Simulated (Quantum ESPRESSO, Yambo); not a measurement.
Planning a run of Yambo 5.3.0 on WS2 (2H monolayer). The input:

```
HF_and_locXC
gw0
dyson
ppa
em1d
rim_cut
rim_w
RandQpts= 3000000
RandGvec= 100 RL
CUTGeo= "slab z"
RandGvecW= 9 RL
EXXRLvcs= 62 Ry
VXCRLvcs= 248 Ry
Chimod= "HARTREE"
% BndsRnXp
 1 | 79 |
%
NGsBlkXp= 8 Ry
% LongDrXp
 1 | 1 | 0 |
%
% GbndRnge
 1 | 79 |
%
DysSolver= "n"
ExtendOut
PPAPntXp= 27.21138 eV
% QPkrange
 1 | 12 | 7 | 18 |
%
GfnQPdb= "E < ./gw2_fix/ndb.QP"
```

```sh
OMP_NUM_THREADS=1 mpirun -n 8 yambo -F gw3.in -J gw3,gw1_W -C gw3 > gw3.log
```

The stored states that it reads are on a 9×9×1 mesh. The cell holds 3 atoms: 1 W and 2 S. Its edges and angles: a = 3.187 Å, b = 3.187 Å, c = 16.000 Å, α = 90.0°, β = 90.0°, γ = 120.0°. Vacuum lies along c.

Q: How long will it take on 8 MPI ranks of AMD EPYC 7B13 (Zen 3), shared host, and how much memory?

It took 15 min; on shared hardware allow 7.4 min to 30 min. Peak host memory was 5.3 GiB.

The screening grows as filled bands × empty bands × pairs of k points, times the square of the screening basis for the matrix.

[Paths, hosts, dates, memory and timing lines, banners, echoed tables and standing remarks are left out of the program output.]

[Logs are printed without paths, hosts, clocks, repeated set-up lines and the standing remarks that a program may print on its own settings, such as how far it seeks lower states.]

[Runs of the session that timed out or met a known fault of the program may be left out.]

[Hosts, paths, dates, database ids (printed as entryN), source tags and the programs' standing remarks are cut or masked in the printed files.]

[This study's Quantum ESPRESSO runs used version 7.5.]
